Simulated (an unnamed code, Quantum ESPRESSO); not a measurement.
# 2H-WSeTe, 1 layer: the energy at a withheld member of a series

Method. Quantum ESPRESSO 7.5, PBE, GBRV ultrasoft. Cell and atoms are first relaxed; each strained cell is then held and the atoms relax in it. A periodic run with 15 Å of vacuum in the starting cell and a dipole correction gives the vacuum levels, and bands follow along a path. The series steps biaxial strain. Energies count from the lowest.

```tsv
biaxial strain	energy (eV)
-4 %	0.1412
-3 %	0.0786
-2 %	0.0350
-1 %	0.0092
1 %	0.0062
2 %	0.0271
3 %	0.0617
4 %	0.1092
```

To predict: What is the energy at 0 %?

**Worked estimate.** The rows at -1 % and 1 % give a slope of (0.0062 − (0.0092))/(1 − (−1)) = −0.0015, so a straight line gives 0.0077 eV. A parabola through these and the row at -2 % gives −0.0004 eV.

**Check.** 0.0000 eV. The line misses by +0.0077 and the parabola by −0.0004 eV. The parabola does better.

Caveats: Semilocal gaps are too small; the 1×1 cell can't ripple over many cells under compression as a free sheet would. No spin-orbit coupling.

Measured cost of this study's runs, whether or not they are used above (PBE, TeWSe, 3 atoms), all on 8 MPI ranks of Arm Neoverse V1, shared host:

| program | run | k-mesh | cutoff | runs | wall time |
| --- | --- | --- | --- | --- | --- |
| Quantum ESPRESSO's pw.x | relaxation of atoms | 12×12×1 | 50 Ry | 9 | 17 to 66 s each |
| Quantum ESPRESSO's pw.x | SCF | 12×12×1 | 40 Ry | 9 | 23 to 31 s each |
| Quantum ESPRESSO's pp.x | post-processing | – | – | 9 | 1.1 s each |
| Quantum ESPRESSO's pw.x | bands at fixed density | – | 40 Ry | 9 | 11 to 15 s each |

Each time is that of one step. Some steps read the files of earlier runs, which need not all be listed here.

[Logs are printed without paths, hosts, clocks, repeated set-up lines and the standing remarks that a program may print on its own settings, such as how far it seeks lower states.]
